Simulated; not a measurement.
## KAg (built on the sites of a database entry of CsAu), mode at q = (0, -0.5, -0.5) of 25.7i cm⁻¹, pattern of space group no. 65: energy from the parent against largest atomic shift, fitted and tested on a withheld row

System: KAg (built on the sites of a database entry of CsAu), mode at q = (0, -0.5, -0.5) of 25.7i cm⁻¹, pattern of space group no. 65, 2 K and 2 Ag in the cell. Cell as run: a = 3.983, b = 5.633, c = 5.633 Å, angles 90.0, 90.0, 90.0°, 4 atoms. From the study “What KAg (built on the sites of a database entry of CsAu) distorts into”.

Method: DFT PBEsol, scalar-relativistic, plane waves, PAW. Settings shared by all rows: cutoff 420 eV, Methfessel-Paxton occupations, smearing width 0.15 eV. Each path keeps the symmetry of its pattern, so a lower phase may lie along a pattern not tried. The q mesh stands for a supercell only 8.0 Å across, so branches between the solved wavevectors are rough. The starting cell was built on a prototype and not taken from a measurement, so the phase need not exist.

Computed values, one withheld:

```tsv
largest atomic shift (Å)	energy from the parent (meV/atom)
0	0.00
0.04	-0.15
0.08	?
0.14	-1.80
0.22	-4.33
0.32	-8.70
0.45	-14.80
0.6	-11.64
```

Q: Choose a law, fit it, and give the withheld energy from the parent (largest atomic shift = 0.08 Å).

**Law.** Measured from the parent, where it is zero, the energy is expanded in even powers of the amplitude, as for a mode whose two signs are alike. In symbols, E = c2 u² + c4 u⁴ + c6 u⁶, with energy from the parent in meV/atom.

**Fit.** Least squares on 6 rows gives c2 = -88.2348, c4 = -27.2529 and c6 = 506.982.

```tsv
largest atomic shift (Å)	computed	fit	computed − fit
0.04	-0.15	-0.141	-0.009
0.14	-1.80	-1.736	-0.064
0.22	-4.33	-4.277	-0.053
0.32	-8.70	-8.777	0.077
0.45	-14.80	-14.775	-0.025
0.6	-11.64	-11.643	0.003
```

The quadratic term is negative, so the parent is unstable along this mode; the fit's minimum lies at u = 0.509 Å, 15.9 meV/atom down.

**Prediction.** At largest atomic shift = 0.08 Å the law predicts -0.566 meV/atom. The computed value is -0.60 meV/atom, 0.034 below the prediction. The row lies between fitted rows, so this is an interpolation. The miss is smaller than the rms residual of the fit, 0.047.

Measured cost of this study's runs, whether or not they are used above (PBEsol, KAg, cutoff 420 eV), all on 4 threads of Arm Neoverse V2, shared host:

| run | atoms | k-mesh | q-mesh | runs | wall time |
| --- | --- | --- | --- | --- | --- |
| SCF | 2 | 6×6×6 | – | 1 | 0.45 s |
| cell relaxation | 2 | 10×10×10 | – | 3 | 2.2 to 4.3 s each |
| DFPT phonons | 2 | 10×10×10 | – | 1 | 10 s |
| DFPT phonons | 2 | 10×10×10 | 2×2×2 | 1 | 51 s |
| SCF | 4 | 10×8×8 | – | 16 | 5.2 to 7.6 s each |
| cell relaxation | 4 | 10×8×8 | – | 1 | 2.4 min |
| cell relaxation | 4 | 8×8×6 | – | 1 | 56 s |
| DFPT phonons | 4 | 8×8×6 | – | 1 | 77 s |

[Logs are printed without paths, hosts, clocks, repeated set-up lines and the standing remarks that a program may print on its own settings, such as how far it seeks lower states.]

[Hosts, paths, dates, database ids (printed as entryN), source tags and the programs' standing remarks are cut or masked in the printed files.]
